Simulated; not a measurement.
**GeF2 (model cell, started as fluorite): from the cell to its phonons**

Aim: the vibrations of GeF2 (model cell, started as fluorite), their spectra, and whether the structure is stable.

Program: an electronic-structure code. Level of theory: DFT PBEsol, scalar-relativistic, plane waves, PAW. Results are calculated unless marked as measured.

Report form: the programs' logs are mostly left out.

The structure was built from a prototype and need not be the compound's stable phase.

## 1. Set-up

It takes space group Fm-3m (No. 225, cubic). The conventional cell has a = 5.304 Å, b = 5.304 Å, c = 5.304 Å, α = 90.00°, β = 90.00°, γ = 90.00°. Nearest to Ge lie 8 F at 2.30 Å. F has 4 Ge at 2.30 Å nearest. Farther neighbours and most contacts between anions are not listed.

## 2. Rough relaxation

A rough relaxation comes first, because large forces or stress need no tight tolerances yet.

Input file input.yaml:

```yaml
crystal:
  lattice:
    - [0.0, 2.65223, 2.65223]
    - [2.65223, 0.0, 2.65223]
    - [2.65223, 2.65223, 0.0]
  atoms:
    - { symbol: Ge, position: [0.0, 0.0, 0.0] }
    - { symbol: F, position: [0.25, 0.25, 0.25] }
    - { symbol: F, position: [0.75, 0.75, 0.75] }
kpoints:
  mp_grid: { grid: [6, 6, 6] }
hamiltonian:
  xc: pbesol
scf:
  occupations: { method: gaussian, width: 0.1 }
output:
  forces: true
  stress: true
  eigenvalues: true
relax:
  adjacent_minimum: "off"
  f_tol: 0.05
  max_steps: 80
  cell: { stress_tol: 0.5 }
```

Started as:

```bash
$ dft run input.yaml --threads 4 --pin off --max-ram 7168MiB --backend cpu --events-out ev --progress --plain --runs-dir out
```

The job ended after 2 s (4 threads of Arm Neoverse V1, shared host; peak memory 0.3 GiB).

Relaxation path:

```
step  energy less that of the first step (eV)  largest force component (eV/Å)  pressure (GPa)  volume (Å³)
   1                                   0.0000                          0.0000            9.41        37.31
   2                                  -0.0687                          0.0000            0.77        39.91
   3                                  -0.0683                          0.0000            0.06        40.16
  4*                                  -0.0867                          0.0000            0.91        40.16
   5                                  -0.0864                          0.0000            0.12        40.49
  6*                                  -0.0877                          0.0000            0.14        40.49
```

Relaxation steps marked * repeat the geometry before them on a plane-wave basis chosen anew for their cell, so energy and pressure can jump there.

Forces are held to the 48 operations that the run works with; a distortion that breaks them can't arise in this run.

```
conventional cell, symmetrised  before  after  change
                         a (Å)   5.304  5.451  +2.8 %
                         b (Å)   5.304  5.451  +2.8 %
                         c (Å)   5.304  5.451  +2.8 %
              volume (Å³/atom)   12.44  13.50  +8.5 %
```

Final coordinates:

```xyz
3
Lattice="0.0000 2.7254 2.7254 2.7254 0.0000 2.7254 2.7254 2.7254 0.0000" Properties=species:S:1:pos:R:3 pbc="T T T"
Ge    0.0000    0.0000    0.0000
F     1.3627    1.3627    1.3627
F     4.0880    4.0880    4.0880
```

Numbers from this step:

```
pressure           : 0.1380 GPa
gap on the k-mesh  : 3.707 eV
volume per atom    : 13.50 Å³
direct gap on mesh : 4.046 eV
```

In this step the volume went from 12.44 to 13.50 Å³/atom.

## 3. Bringing the structure to rest

Harmonic phonons are second derivatives at a point where the forces vanish, and they are wanted at zero stress, so atoms and cell are relaxed first.

Input file input.yaml:

```yaml
crystal:
  lattice:
    - [0.0, 2.7253518186, 2.7253518186]
    - [2.7253518186, 0.0, 2.7253518186]
    - [2.7253518186, 2.7253518186, 0.0]
  atoms:
    - { symbol: Ge, position: [0.0, 0.0, 0.0] }
    - { symbol: F, position: [0.25, 0.25, 0.25] }
    - { symbol: F, position: [0.75, 0.75, 0.75] }
kpoints:
  mp_grid: { grid: [6, 6, 6] }
hamiltonian:
  xc: pbesol
scf:
  occupations: { method: gaussian, width: 0.02 }
output:
  forces: true
  stress: true
  eigenvalues: true
  write_density: true
  write_potential: true
  elf: true
  volumetric_format: npy
relax:
  adjacent_minimum: "off"
  f_tol: 0.005
  max_steps: 80
  cell: { stress_tol: 0.05 }
```

Elapsed: 1.2 s, on 4 threads; peak memory 0.31 GiB; 3.5 s of CPU time.

Little changed from the start: no atom moved by 0.005 Å and no cell edge by 0.1 %.

This step gave:

* pressure: 0.01285 GPa
* volume per atom: 13.51 Å³
* direct gap on mesh: 4.045 eV

ELF in the ac plane of a cell with a along [110], b along [-110] and c along [001] of the cube at fractional y = 0.000, with atoms of Ge and F within 0.2 Å of it. It is the smooth field of the valence electrons, not physical close to the nuclei.

Values, 8 rows by 16 columns, each cell a mean:
```
0.20 0.35 0.23 0.35 0.40 0.26 0.32 0.25 0.20 0.35 0.23 0.35 0.40 0.26 0.32 0.25
0.31 0.19 0.51 0.74 0.70 0.66 0.25 0.27 0.31 0.19 0.51 0.74 0.70 0.66 0.25 0.27
0.03 0.10 0.53 0.73 0.74 0.66 0.21 0.04 0.03 0.10 0.53 0.73 0.74 0.66 0.21 0.04
0.00 0.02 0.11 0.23 0.25 0.15 0.04 0.01 0.00 0.02 0.11 0.23 0.25 0.15 0.04 0.01
0.01 0.03 0.19 0.38 0.41 0.27 0.08 0.01 0.01 0.03 0.19 0.38 0.41 0.27 0.08 0.01
0.07 0.12 0.58 0.74 0.70 0.70 0.24 0.06 0.07 0.12 0.58 0.74 0.70 0.70 0.24 0.06
0.36 0.25 0.44 0.72 0.73 0.59 0.23 0.34 0.36 0.25 0.44 0.72 0.73 0.59 0.23 0.34
0.16 0.33 0.24 0.22 0.24 0.18 0.35 0.19 0.16 0.33 0.24 0.22 0.24 0.18 0.35 0.19
```
Columns run along a (7.7 Å), rows up along c (5.5 Å), edges of the conventional cell, whose origin can differ from the input's. Atoms in or near the plane, at fractional coordinates: Ge at (0.00, 0.00), Ge at (0.50, 0.00), F at (0.25, 0.25), F at (0.75, 0.25), F at (0.25, 0.75), F at (0.75, 0.75).

Electrostatic potential energy in the ac plane of a cell with a along [110], b along [-110] and c along [001] of the cube at fractional y = 0.000, with atoms of Ge and F within 0.2 Å of it. With pseudopotentials it is smooth inside the atoms' cores, unlike the true potential.

Values in eV, 8 rows by 16 columns, each cell a mean:
```
-30 -16   4   8   7   6  -8 -27 -30 -16   4   8   7   6  -8 -27
  0   5   4 -26 -32  -5   7   1   0   5   4 -26 -32  -5   7   1
 10  10   7 -17 -23   1  10  10  10  10   7 -17 -23   1  10  10
 11  11  11  10  10  10  11  11  11  11  11  10  10  10  11  11
 11  11  11   8   7  10  11  11  11  11  11   8   7  10  11  11
  9  10   6 -26 -31  -4  10   9   9  10   6 -26 -31  -4  10   9
 -7   1   5 -17 -23  -1   4  -5  -7   1   5 -17 -23  -1   4  -5
-34 -20   2   9  10   6 -11 -31 -34 -20   2   9  10   6 -11 -31
```
Columns run along a (7.7 Å; values clipped at the 3rd and 97th percentile), rows up along c (5.5 Å), edges of the conventional cell, whose origin can differ from the input's. Atoms in or near the plane, at fractional coordinates: Ge at (0.00, 0.00), Ge at (0.50, 0.00), F at (0.25, 0.25), F at (0.75, 0.25), F at (0.25, 0.75), F at (0.75, 0.75).

Valence density in the ac plane of a cell with a along [110], b along [-110] and c along [001] of the cube at fractional y = 0.000, with atoms of Ge and F within 0.2 Å of it. It is the smooth field of the valence electrons, not physical close to the nuclei.

Ten steps, logarithmic in the rise over the least value, from '0' (0 e/Å³) to '9' (38 e/Å³), each cell a mean:
```
8520000013785200000137
4211222112342112221123
1112465311111124653111
0002576410000025764100
0001465310000014653100
0000232100000002321000
0000000000000000000000
0000000000000000000000
0000111000000001110000
0001344200000013442000
0002576310000025763100
0002576310000025763100
2111344211221113442112
6411111112564111111125
9620000014896200000148
```
Columns run along a (7.7 Å), rows up along c (5.5 Å), edges of the conventional cell, whose origin can differ from the input's. Atoms in or near the plane, at fractional coordinates: Ge at (0.00, 0.00), Ge at (0.50, 0.00), F at (0.25, 0.25), F at (0.75, 0.25), F at (0.25, 0.75), F at (0.75, 0.75).

In this step the volume went from 13.50 to 13.51 Å³/atom.

## 4. Tight relaxation

Phonons need a cell at rest on their own settings, so the relaxation is repeated with tight tolerances on forces and stress, using the mesh and the filling of the phonon run that follows.

Input file input.yaml:

```yaml
crystal:
  lattice:
    - [0.0, 2.7265642097, 2.7265642097]
    - [2.7265642097, 0.0, 2.7265642097]
    - [2.7265642097, 2.7265642097, 0.0]
  atoms:
    - { symbol: Ge, position: [0.0, 0.0, 0.0] }
    - { symbol: F, position: [0.25, 0.25, 0.25] }
    - { symbol: F, position: [0.75, 0.75, 0.75] }
kpoints:
  mp_grid: { grid: [8, 8, 8] }
hamiltonian:
  xc: pbesol
scf:
  occupations: { method: fixed }
output:
  forces: true
  stress: true
  eigenvalues: true
relax:
  adjacent_minimum: "off"
  f_tol: 0.001
  max_steps: 60
  cell: { stress_tol: 0.01 }
```

Elapsed: 1.5 s, on 4 threads; peak memory 0.32 GiB.

Little changed from the start: no atom moved by 0.005 Å and no cell edge by 0.1 %.

Numbers from this step:

```
pressure           : 0.001032 GPa
direct gap on mesh : 4.046 eV
```

The forces vanish by symmetry and the pressure is 0.001 GPa, within the tolerances set. The cell now holds 13.51 Å³/atom.

## 5. Modes at Γ

The zone centre comes first: it holds the modes that light can see, as far as symmetry allows. The response to a homogeneous field gives the Born charges and the dielectric tensor, and its change with displacement the Raman tensors.

Input file input.yaml:

```yaml
crystal:
  lattice:
    - [0.0, 2.7266772251, 2.7266772251]
    - [2.7266772251, 0.0, 2.7266772251]
    - [2.7266772251, 2.7266772251, 0.0]
  atoms:
    - { symbol: Ge, position: [0.0, 0.0, 0.0] }
    - { symbol: F, position: [0.25, 0.25, 0.25] }
    - { symbol: F, position: [0.75, 0.75, 0.75] }
kpoints:
  mp_grid: { grid: [8, 8, 8] }
hamiltonian:
  xc: pbesol
scf:
  occupations: { method: fixed }
output:
  eigenvalues: true
phonons:
  method: dfpt
  dielectric: true
  rigid_motions: translations
  raman: true
```

Elapsed: 96 s, on 4 threads; peak memory 0.99 GiB.

Numbers from this step:

| Quantity | Value |
| --- | --- |
| sum-rule residual before enforcement | 1.88e-5 eV/Å² |
| miss of the charge sum rule | 2.09e-5 e |
| point group | m-3m |
| highest optical mode at the zone centre (no LO-TO term) | 260.6 cm⁻¹ |
| lowest optical zone-centre mode | -112.5 cm⁻¹ |
| mean high-frequency dielectric constant | 3.895 |
| largest Born charge (third of the trace) | 3.512 e |
| top of the zone-centre spectrum with the field | 376.0 cm⁻¹ |

Without the LO-TO term. Patterns of degenerate modes are one choice out of their space. The modes at Γ (shares of kinetic energy by element, %) (negative means imaginary):

```
mode  frequency (cm⁻¹)  symmetry  Ge %  F %
   1            -112.5       T1u    34   66
   2            -112.5       T1u    34   66
   3            -112.5       T1u    34   66
   4               0.0  acoustic    66   34
   5               0.0  acoustic    66   34
   6               0.0  acoustic    66   34
   7             260.6       T2g     0  100
   8             260.6       T2g     0  100
   9             260.6       T2g     0  100
```

Displacements in mode 2 (-112.5 cm⁻¹), the largest set to 1:
```
Ge1  0.00 -0.06  0.52
F2   0.00  0.12 -1.00
F3   0.00  0.12 -1.00
```

Displacements in mode 9 (260.6 cm⁻¹), the largest set to 1:
```
Ge1  0.00  0.00  0.00
F2   0.45 -1.00  0.01
F3  -0.45  1.00 -0.01
```

Optical modes at the zone centre, without and with the macroscopic field of the longitudinal modes; each column is sorted by frequency, so a row need not hold one and the same mode. Modes with and without the field, by row:

```
rank among optical modes  no field (cm⁻¹)  q along (1, 0, 0) (cm⁻¹)
                       1           -112.5                    -112.5
                       2           -112.5                    -112.5
                       3           -112.5                     260.6
                       4            260.6                     260.6
                       5            260.6                     260.6
                       6            260.6                       376
```

Born charge (rows field, columns displacement) (e), principal values of the symmetric part by kind of site:

```
atom  atoms with these values    low  middle   high   mean
 Ge1                        1   3.51    3.51   3.51   3.51
  F2                        2  -1.76   -1.76  -1.76  -1.76
```

In full for F2:

```
-1.76  0.00  0.00
 0.00 -1.76  0.00
 0.00  0.00 -1.76
```

High-frequency dielectric tensor:

```
3.90 0.00 0.00
0.00 3.90 0.00
0.00 0.00 3.90
```

Activity x (w_L - w)^4 (n + 1)/w, 532 nm, 300 K; imaginary modes are left out; modes without the macroscopic field alone. Lines of the Raman spectrum (strongest = 100):

```
position (cm⁻¹)  label  relative intensity
            261    T2g                 100
```

Before it was imposed, the acoustic sum rule was missed by 1.9e-5 eV/Å² and the charge sum rule by 2.1e-5 e. Small misses are needed for a sound result but don't prove that mesh and cutoff are converged. The lowest optical mode is imaginary, 112.5i cm⁻¹, so the energy falls along it.

## 6. The dispersion

Stability and thermal properties need the whole zone. Linear response on a 4×4×4 q mesh gives force constants as far as a supercell of that size would, and the tensors from the zone-centre run are typed in so that the long-range dipole term is interpolated apart.

input.yaml, the sections that differ from step 5:

```yaml
phonons:
  method: dfpt
  qmesh: [4, 4, 4]
  temperatures: { t_max: 1000, t_step: 50 }
  qpath:
    path:
      - [[0.0, 0.0, 0.0], [0.5, 0.0, 0.5], [0.625, 0.25, 0.625]]
      - [[0.375, 0.375, 0.75], [0.0, 0.0, 0.0], [0.5, 0.5, 0.5], [0.5, 0.25, 0.75], [0.5, 0.0, 0.5]]
    npoints: 10
  non_analytic_term:
    high_frequency_dielectric_tensor: [[3.8954, 0.0, 0.0], [0.0, 3.8954, 0.0], [0.0, 0.0, 3.8954]]
    born_effective_charges:
      - { species: Ge, tensor: [[3.5123, 0.0, 0.0], [0.0, 3.5123, 0.0], [0.0, 0.0, 3.5123]] }
      - { species: F, tensor: [[-1.7561, 0.0, 0.0], [0.0, -1.7561, 0.0], [0.0, 0.0, -1.7561]] }
      - { species: F, tensor: [[-1.7561, 0.0, 0.0], [0.0, -1.7561, 0.0], [0.0, 0.0, -1.7561]] }
    source: "zone-centre run at this cell"
# crystal, kpoints, hamiltonian, scf, output: as in step 5
```

Elapsed: 1.8 min, on 4 threads; peak memory 1.2 GiB.

This step gave:

```
sum-rule residual before enforcement                    : 2.10e-5 eV/Å²
lowest frequency on the path                            : -143.4 cm⁻¹
highest frequency on the path or at a solved wavevector : 376 cm⁻¹
lowest mode on the q mesh (acoustic modes at Γ apart)   : -131.9 cm⁻¹
```

Frequencies (cm⁻¹) solved at each irreducible wavevector; negative means imaginary. Frequencies by wavevector, by row:

```
q in reciprocal lattice units  star  mode 1  mode 2  mode 3  mode 4  mode 5  mode 6  mode 7  mode 8  mode 9
                        0 0 0     1  -112.5  -112.5  -112.5       0       0       0   260.6   260.6   260.6
                     0 0 0.25     8  -115.4  -115.4    74.2    74.2   115.4   216.2   240.9   240.9   353.1
                     0 0 -0.5     4  -124.5  -124.5    47.8   116.8   116.8   216.2   216.2   237.3   312.2
                  0 0.25 0.25     6  -130.4  -130.4    56.5    56.5   160.2   193.3   229.4   229.4   370.4
                  0 0.25 -0.5    24  -126.8  -111.7    62.6   112.4   127.1   182.6   193.6   217.7   346.3
                 0 0.25 -0.25    12  -131.9  -113.3    86.3   130.7   138.6   175.2   202.6   226.9   341.9
                  0 -0.5 -0.5     3  -126.9  -126.9    24.6    91.5    91.5   176.2   176.2     230   359.5
              0.25 -0.5 -0.25     6  -118.5    66.6    69.6    72.2    72.2   185.1   185.1   193.5   348.9
```

Interpolated from a 4×4×4 q mesh, with the LO-TO term (at Γ the limit along the path; where Γ stands inside the path, tables give the limit on arrival). Phonon branches along the path, in cm⁻¹:

```
    point  branch 1  branch 2  branch 3  branch 4  branch 5  branch 6  branch 7  branch 8  branch 9
        Γ      -113      -113         0         0         0       261       261       261       376
  halfway      -130      -130        56        56       160       193       229       229       370
        X      -127      -127        25        92        92       176       176       230       360
  halfway      -124      -109        37        73       107       172       184       222       357
        U      -120       -68       -41        70       140       160       198       202       352
jump to K      -120       -68       -41        70       140       160       198       202       352
  halfway      -114      -105        69       107       139       192       224       237       345
        Γ      -113      -113         0         0         0       261       261       261       376
  halfway      -115      -115        74        74       115       216       241       241       353
        L      -124      -124        48       117       117       216       216       237       312
  halfway      -117      -115        44       130       131       184       188       222       338
        W      -118        67        70        72        72       185       185       194       349
  halfway      -122       -93        45        84        96       176       184       214       354
        X      -127      -127        25        92        92       176       176       230       360
```

(Continued in part 2 of 2.)

[Logs are printed without paths, hosts, clocks, repeated set-up lines and the standing remarks that a program may print on its own settings, such as how far it seeks lower states.]

[Hosts, paths, dates, database ids (printed as entryN), source tags and the programs' standing remarks are cut or masked in the printed files.]
